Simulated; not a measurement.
# I(V) of Ag(100) / 3 layers LiH / Ag(100), part 2 of 2

How much leaks through the barrier in Ag(100) / 3 layers LiH / Ag(100)?

unnamed code; plane-wave DFT, PBE+D3(BJ), PAW files; relaxation of a short slab with its lowest layers held; PAW set soft_1 (the session's first sound run).

So far. Step 2 (Relaxing the junction's middle): One spacing between layers goes from 2.90 Å at the start to 1.93 Å. The largest force component on a free atom ends at 0.016 eV/Å, under the tolerance of 0.03, after 16 steps.

## (3) Under bias

Bulk layers are now laid under and over the relaxed middle, so that the leads repeat exactly. The density is solved on a 7×7 mesh with one point along the slab's normal, since vacuum closes the cell; the transmission takes a finer 18×18 mesh, because tunnelling weighs small parts of the zone. The current is taken at 300 K, and the energy step of 0.036 eV resolves that Fermi function; the density is filled with the wider smearing of 0.1 eV, which the coarser mesh needs. The outer part of each lead acts as a reservoir.

This step: plane-wave DFT, PBE, PAW files; density and current solved under bias between two reservoirs (Landauer), middle relaxed in a short slab, bulk layers laid on; PAW set soft_1.

System of this step: Ag(100) / 3 layers LiH / Ag(100). The cell holds 31 atoms: 25 Ag, 3 H and 3 Li. Its edges and angles: a = 2.889 Å, b = 2.889 Å, c = 68.735 Å, α = 90.0°, β = 90.0°, γ = 90.0°. It derives from LiH and Ag. Regions: left lead, 13 atoms (13 Ag); barrier, 6 atoms (3 H and 3 Li); right lead, 12 atoms (12 Ag). Vacuum lies along c.

Input file input.yaml:

```yaml
crystal:
  lattice:
    - [2.8893797293, 0.0, 0.0]
    - [0.0, 2.8893797293, 0.0]
    - [0.0, 0.0, 68.73531417]
  atoms:
    - { symbol: Ag, position: [0.0, 0.0, 0.1018399361] }
    - { symbol: Ag, position: [0.5, 0.5, 0.1315641037] }
    - { symbol: Ag, position: [0.0, 0.0, 0.1612882713] }
    - { symbol: Ag, position: [0.5, 0.5, 0.1910124389] }
    - { symbol: Ag, position: [0.0, 0.0, 0.2207366065] }
    - { symbol: Ag, position: [0.5, 0.5, 0.2504607742] }
    - { symbol: Ag, position: [0.0, 0.0, 0.2801849418] }
    - { symbol: Ag, position: [0.5, 0.5, 0.3099091094] }
    - { symbol: Ag, position: [0.0, 0.0, 0.339633277] }
    - { symbol: Ag, position: [0.5, 0.5, 0.3693574447] }
    - { symbol: Ag, position: [0.0, 0.0, 0.3990816123] }
    - { symbol: Ag, position: [0.5, 0.5, 0.4290283669] }
    - { symbol: Ag, position: [0.0, 0.0, 0.4586025173] }
    - { symbol: H, position: [0.0, 0.0, 0.4870842945] }
    - { symbol: Li, position: [0.5, 0.5, 0.4866087528] }
    - { symbol: H, position: [0.5, 0.5, 0.5149353698] }
    - { symbol: Li, position: [0.0, 0.0, 0.5149711777] }
    - { symbol: H, position: [0.0, 0.0, 0.5427322175] }
    - { symbol: Li, position: [0.5, 0.5, 0.5432910824] }
    - { symbol: Ag, position: [0.0, 0.0, 0.5713038533] }
    - { symbol: Ag, position: [0.5, 0.5, 0.6009183877] }
    - { symbol: Ag, position: [0.0, 0.0, 0.6306425553] }
    - { symbol: Ag, position: [0.5, 0.5, 0.660366723] }
    - { symbol: Ag, position: [0.0, 0.0, 0.6900908906] }
    - { symbol: Ag, position: [0.5, 0.5, 0.7198150582] }
    - { symbol: Ag, position: [0.0, 0.0, 0.7495392258] }
    - { symbol: Ag, position: [0.5, 0.5, 0.7792633935] }
    - { symbol: Ag, position: [0.0, 0.0, 0.8089875611] }
    - { symbol: Ag, position: [0.5, 0.5, 0.8387117287] }
    - { symbol: Ag, position: [0.0, 0.0, 0.8684358963] }
    - { symbol: Ag, position: [0.5, 0.5, 0.8981600639] }
kpoints:
  mp_grid: { grid: [7, 7, 1] }
hamiltonian:
  xc: pbe
  pseudopotentials: { kind: paw, paw: { folder: soft_1 } }
scf:
  occupations: { method: fermi_dirac, width: 0.1 }
  max_iter: 80
output:
  current_voltage:
    leads: [[4, 6], [25, 27]]
    bias: [0.25, 0.5, 1.0]
    kmesh: [18, 18]
    de: 0.036
    electrode_ends: [12, 19]
  write_potential: true
  write_density: true
  volumetric_format: npy
  elf: true
```

Started as:

```console
$ dft run input.yaml --threads 4 --pin off --max-ram 15360MiB --backend cpu --events-out ev --progress --plain --runs-dir out
```

Numbers of over 12 decimals in the logs are rounded to 6 here.

Output:

```text
[...]
Crystal: 31 atoms, lattice volume = 573.838 Å³
Basis set: ecut = 420 eV, 11137 PW (Γ)
Bands: 293, of which v1, the nominal top of the filled ones, is band 244 counted from 1 (243 counted from 0)
Symmetry: 8 space group operations
[...]
k-points: 10 of 49
[...]
SCF iter   1: F=—  HF=-190439.760084 eV  |F-HF|=—  |Δ(HF+E_count)|=         —  Δρ=7.10e-2  dr2=4.43e2  ethr=3.10e-3  ⟨swp⟩=6.2  Hψ=10332  notcnv=0  defer=106
[...]
SCF iter  12: F=-190428.417897 eV  HF=-190428.417897 eV  |F-HF|=1.09e-8  |Δ(HF+E_count)|=   2.12e-8  Δρ=1.70e-6  dr2=2.32e-8  ethr=2.05e-11  ⟨swp⟩=13.6  Hψ=14520  notcnv=0
SCF 1 converged in 12 iterations: F = -190428.417897 eV  dr2 = 2.32e-8
[...]
bias +0 V, iteration  1: dr2 4.81e-2 eV, mean Fermi level 12.3755 eV
bias +0 V, iteration  2: dr2 8.52e-3 eV, mean Fermi level 12.3715 eV
bias +0 V, iteration  3: dr2 1.36e-4 eV, mean Fermi level 12.3738 eV
bias +0 V, iteration  4: dr2 2.00e-5 eV, mean Fermi level 12.3746 eV
bias +0 V, iteration  5: dr2 1.15e-6 eV, mean Fermi level 12.3749 eV
bias +0 V, iteration  6: dr2 1.78e-7 eV, mean Fermi level 12.3752 eV
bias +0 V, iteration  7: dr2 2.39e-8 eV, mean Fermi level 12.3753 eV
bias +0.25 V, iteration  1: dr2 8.23e0 eV, mean Fermi level 12.3691 eV
bias +0.25 V, iteration  2: dr2 7.45e-1 eV, mean Fermi level 12.3704 eV
bias +0.25 V, iteration  3: dr2 1.49e-2 eV, mean Fermi level 12.3712 eV
bias +0.25 V, iteration  4: dr2 2.05e-4 eV, mean Fermi level 12.3711 eV
bias +0.25 V, iteration  5: dr2 7.36e-6 eV, mean Fermi level 12.3712 eV
bias +0.25 V, iteration  6: dr2 1.62e-6 eV, mean Fermi level 12.3712 eV
bias +0.25 V, iteration  7: dr2 3.79e-8 eV, mean Fermi level 12.3712 eV
bias +0.5 V, iteration  1: dr2 1.66e-5 eV, mean Fermi level 12.3671 eV
bias +0.5 V, iteration  2: dr2 1.99e-6 eV, mean Fermi level 12.3671 eV
bias +0.5 V, iteration  3: dr2 3.31e-7 eV, mean Fermi level 12.3671 eV
bias +0.5 V, iteration  4: dr2 1.26e-8 eV, mean Fermi level 12.3670 eV
bias +1 V, iteration  1: dr2 7.54e-4 eV, mean Fermi level 12.3599 eV
bias +1 V, iteration  2: dr2 2.19e-4 eV, mean Fermi level 12.3603 eV
bias +1 V, iteration  3: dr2 3.85e-6 eV, mean Fermi level 12.3607 eV
bias +1 V, iteration  4: dr2 1.50e-6 eV, mean Fermi level 12.3607 eV
bias +1 V, iteration  5: dr2 6.24e-8 eV, mean Fermi level 12.3607 eV
transmission: 220 of 2200 steps passed
transmission: 440 of 2200 steps passed
[...]
transmission: 2200 of 2200 steps passed
WARN: The output density's exchange-correlation potential varies sharply where the density is thin. Do not read a vacuum level from v_tot or v_xc, or from such a field of the output density. On a cell that repeats whose density bears no net charge and no dipole along the vacuum's axis use v_es (v_loc + v_h of the components); under efield.dipole_correction with no amplitude use v_es + v_field, which holds any externa [...]
SCF converged after 12 iterations
Free energy (F): -190428.417897 eV
[...]
Internal energy: -190428.248378 eV  (E = F + TS)
E sigma→0 (E₀):  -190428.333138 eV
Entropy (-TS):   -0.169519 eV (-5.468 meV/atom)
Fermi energy:    12.370762 eV
[...]
--- Band table (eV; the first three rows and the last of 10) ---
  k-point 0: bands = [... 240 lower, 9.4618, 9.4618, 9.5439, 9.5439, 9.5536, 9.5536, 9.8913, 10.2131, ... 45 higher]
  k-point 1: bands = [... 240 lower, 9.4626, 9.5175, 9.5300, 9.5636, 9.9087, 10.2144, 10.6868, 11.0056, ... 45 higher]
  k-point 2: bands = [... 240 lower, 9.4544, 9.7411, 10.0848, 10.4699, 10.9236, 11.3039, 11.8690, 12.2200, ... 45 higher]
  k-point 9: bands = [... 240 lower, 14.3544, 14.5867, 14.6626, 14.6810, 14.8831, 14.9561, 15.1383, 15.1512, ... 45 higher]
--- Current–voltage curve ---
  leads      : [4, 6] from 7.00 to 27.43 and [25, 27] from 39.27 to 61.74 Å, reservoirs outside 20.00 and 47.44
  electrodes : end at 31.52 and 39.27 Å
  density    : 315 bands, filled at a thermal energy of 1.000e-1 eV; current at 300 K
  bias (V)   current (A)   every other point   every other energy   edges, levels   drop (V)   electrons moved   misfit (meV)   iterations
        +0      0.0000e0            0.0000e0             0.0000e0        0.0000e0     +0.000            0.00e0           66.8   7
     +0.25     1.9681e-6           1.9614e-6            1.9680e-6      6.9230e-10     +0.230           2.64e-3           66.5   7
      +0.5     3.9377e-6           3.9271e-6            3.9377e-6      1.3152e-10     +0.459           5.28e-3           66.3   4
        +1     7.8932e-6           7.8755e-6            7.8932e-6       1.4345e-9     +0.915           1.05e-2           65.5   5
  At 0 V the conductance is 7.8692e-6 S, 9.4259e13 S/m².
```

The job ended after 14 min (4 threads of Arm Neoverse V1, shared host; peak memory 4.5 GiB; 54 min of CPU time).

In the SCF lines HF is the Harris–Foulkes energy and dr2 the Hartree energy of the density residual, in eV; the loop may stop once dr2 is under the threshold and the program's other checks hold. Hψ counts applications of the Hamiltonian.

This step gave:

```
free energy                               : -190428.4179 eV
energy at zero smearing                   : -190428.3331 eV
Fermi energy                              : 12.37 eV
conductance at 0 V                        : 9.43e13 S/m²
conductance at 0 V per cell               : 0.1016 G₀
current at 0.25 V                         : 1.97e-6 A
voltage drop at 0.25 V                    : 0.2295 V
current at 0.5 V                          : 3.94e-6 A
voltage drop at 0.5 V                     : 0.4587 V
current at 1 V                            : 7.89e-6 A
voltage drop at 1 V                       : 0.9153 V
cell area                                 : 8.349 Å²
I/V at the lowest positive bias, per cell : 0.1016 G₀
```

Cell area 8.349 Å². The current through one cell, I by bias:

```
bias (V)  current through one cell, I (μA)
   0.000                                 0
   0.250                              1.97
   0.500                              3.94
   1.000                              7.89
```

Curves for up to five of the biases; the window between the two Fermi levels is ±V/2. Transmission per spin, zone mean against energy, zero at the mean Fermi level; read off at these points:

```
energy (eV)     0 V  0.25 V   0.5 V     1 V
     -0.792       -       -       -  0.0922
     -0.684       -       -       -  0.0929
     -0.576       -       -       -  0.0937
     -0.468       -       -  0.0950  0.0946
     -0.324       -  0.0966  0.0965  0.0963
     -0.216  0.0986  0.0981  0.0979  0.0978
     -0.108  0.0999  0.0999  0.0996  0.0992
      0.000   0.102   0.102   0.102   0.101
      0.108   0.104   0.103   0.104   0.103
      0.216   0.106   0.106   0.106   0.106
      0.324       -   0.108   0.108   0.108
      0.468       -       -   0.112   0.112
      0.576       -       -       -   0.115
      0.684       -       -       -   0.118
      0.792       -       -       -   0.122
```

Table of open channels of the leads at 0 V, zone mean by energy, zero at the Fermi level:

```
energy (eV)  channels left  channels right
     -0.288          0.892           0.904
     -0.252          0.904           0.904
     -0.216          0.904           0.904
     -0.180          0.904           0.904
     -0.144          0.904           0.904
     -0.108          0.904           0.904
     -0.072          0.892           0.904
     -0.036          0.904           0.880
      0.000          0.904           0.929
      0.036          0.929           0.929
      0.072          0.929           0.954
      0.108          0.954           0.954
      0.144          0.954           0.954
      0.180          0.954           0.954
      0.216          0.954           0.954
      0.252          0.941           0.929
      0.288          0.929           0.941
```

Table of Hartree potential energy less that at 0 V, planar mean by z:

```
z (Å)  0.25 V (eV)  0.5 V (eV)  1 V (eV)
  0.0     -0.00169    -0.00278   -0.0124
  2.5       0.0538       0.109     0.213
  5.0        0.106       0.214     0.425
  7.5        0.119       0.239     0.478
 10.0        0.117       0.235     0.471
 12.5        0.115       0.229     0.457
 15.0        0.115       0.229     0.458
 17.5        0.112       0.223     0.445
 20.0        0.110       0.219     0.439
 22.5        0.112       0.223     0.447
 25.0        0.110       0.220     0.442
 27.5        0.111       0.222     0.443
 30.0        0.107       0.214     0.428
 32.5       0.0969       0.194     0.392
 35.0      0.00836      0.0178    0.0415
 37.5      -0.0832      -0.166    -0.327
 40.0       -0.116      -0.233    -0.463
 42.5       -0.119      -0.239    -0.475
 45.0       -0.118      -0.236    -0.469
 47.5       -0.120      -0.240    -0.478
 50.0       -0.117      -0.235    -0.468
 52.5       -0.120      -0.239    -0.477
 55.0       -0.121      -0.243    -0.488
 57.5       -0.124      -0.249    -0.499
 60.0       -0.126      -0.253    -0.505
 62.5       -0.126      -0.253    -0.508
 65.0      -0.0847      -0.170    -0.348
 67.5      -0.0291     -0.0579    -0.124
```

ELF in the ca plane at fractional y = 0.000, with atoms of Ag and H and Li within 0.2 Å of it. It is the smooth field of the valence electrons, not physical close to the nuclei.

Ten even steps from '0' (0.31 × 1e-1) to '9' (9.99 × 1e-1), each cell a mean:
```
11111135654211111246642499970385069995145653
11111123442111111234431379950000048984134432
11111112221111111112221235420000013542112211
11111111111111111111111111100000000111111111
11111111111111111111111122210000002221111111
11111112332111111123321268730000036863123321
11111124543111111245542389970142059994135542
11111135764211111357742499970597069995146753
```
Columns run along c (16.0 Å, from fractional 0.36 to 0.59 of the cell), rows up along a (2.9 Å). Atoms in or near the plane, at fractional coordinates: Ag at (0.40, 0.00), Ag at (0.46, 0.00), H at (0.49, 0.00), Li at (0.51, 0.00), H at (0.54, 0.00), Ag at (0.57, 0.00).

Valence density in the ca plane at fractional y = 0.000, with atoms of Ag and H and Li within 0.2 Å of it. It is the smooth field of the valence electrons, not physical close to the nuclei.

Ten steps, logarithmic in the rise over the least value, from '0' (0 e/Å³) to '9' (21 e/Å³), each cell a mean:
```
00147996310001368974223210365201332258985200
00124664210000146652111100011000111135653100
10012332100100113321000000000000000012321100
11001111001110011110000000000000000001111001
11011211001110011210000000000000000011211001
00113543100000134532111000000000110124542100
00136886210001257863122210144101221247874100
00147997310001379984234310477202342268986200
```
Columns run along c (16.0 Å, from fractional 0.37 to 0.60 of the cell), rows up along a (2.9 Å). Atoms in or near the plane, at fractional coordinates: Ag at (0.40, 0.00), Ag at (0.46, 0.00), H at (0.49, 0.00), Li at (0.51, 0.00), H at (0.54, 0.00), Ag at (0.57, 0.00).

Electrostatic potential energy in the ca plane at fractional y = 0.000, with atoms of Ag and H and Li within 0.2 Å of it. With pseudopotentials it is smooth inside the atoms' cores, unlike the true potential.

Ten even steps from '0' (-17 eV) to '9' (15 eV), each cell a mean:
```
89999821420699999403305852797201687348602402
99999961014899999720027998998656899899830016
99999987568999999975579999999888999999986578
99999999899999999998899999999999999999999899
99999998789999999988889999999999999999988789
99999974236999999852258999999877899999863247
89999830101799999501106876898413798678710104
79999812740699998306504830586100586017504712
```
Columns run along c (16.0 Å, from fractional 0.36 to 0.59 of the cell; values clipped at the 3rd and 97th percentile), rows up along a (2.9 Å). Atoms in or near the plane, at fractional coordinates: Ag at (0.40, 0.00), Ag at (0.46, 0.00), H at (0.49, 0.00), Li at (0.51, 0.00), H at (0.54, 0.00), Ag at (0.57, 0.00).

The biased cycles converged, and the potential of a lead differs from one period to the next by at most 67 meV, more than the few hundredths of an eV wanted.

By hand: at 1 V the transmission averages 0.102 per spin between −V/2 and V/2, so I ≈ G0 T V = 7.748×10⁻⁵ S × 0.102 × 1 V = 7.9e-6 A, against 7.9e-6 A from the program's sum.

## (4) Slope of the curve

This step: plane-wave DFT, PBE, PAW files; density and current solved under bias between two reservoirs (Landauer), differences of the sweep; PAW set soft_1.

Table of dI/dV by differences by bias:

```
bias (V)  dI/dV by differences (G0 a cell)
   0.125                             0.102
   0.375                             0.102
   0.750                             0.102
```

## (5) What came out

```json
{"conductance at 0 V": "9.4e13 S/m²", "current density at 0.25 V": "2.36e13 A/m²", "current density at 0.5 V": "4.72e13 A/m²", "current density at 1 V": "9.45e13 A/m²", "voltage drop at 1 V": "0.915 V"}
```

What this shows: The junction passes 9.5e13 A/m² at 1 V and has a conductance of 9.4e13 S/m² at 0 V. With 0.10 G0 per surface cell the junction lies between tunnelling and contact. 91.5 % of the bias falls between the cuts in the two leads at 1 V, the rest at the reservoirs. I/V changes by a factor of 1.0 from 0.25 to 1 V: the curve is close to ohmic. The leads' potential fails to repeat by up to 67 meV, more than the few hundredths of an eV wanted. On every other k-point the current differs by up to 0.34 % (at 0.25 V), a sign, though no proof, that the mesh serves. So thin a layer is no tunnel barrier yet. The LiH is strained by 0.078 % in plane.

[Logs are printed without paths, hosts, clocks, repeated set-up lines and the standing remarks that a program may print on its own settings, such as how far it seeks lower states.]

[Hosts, paths, dates, database ids (printed as entryN), source tags and the programs' standing remarks are cut or masked in the printed files.]
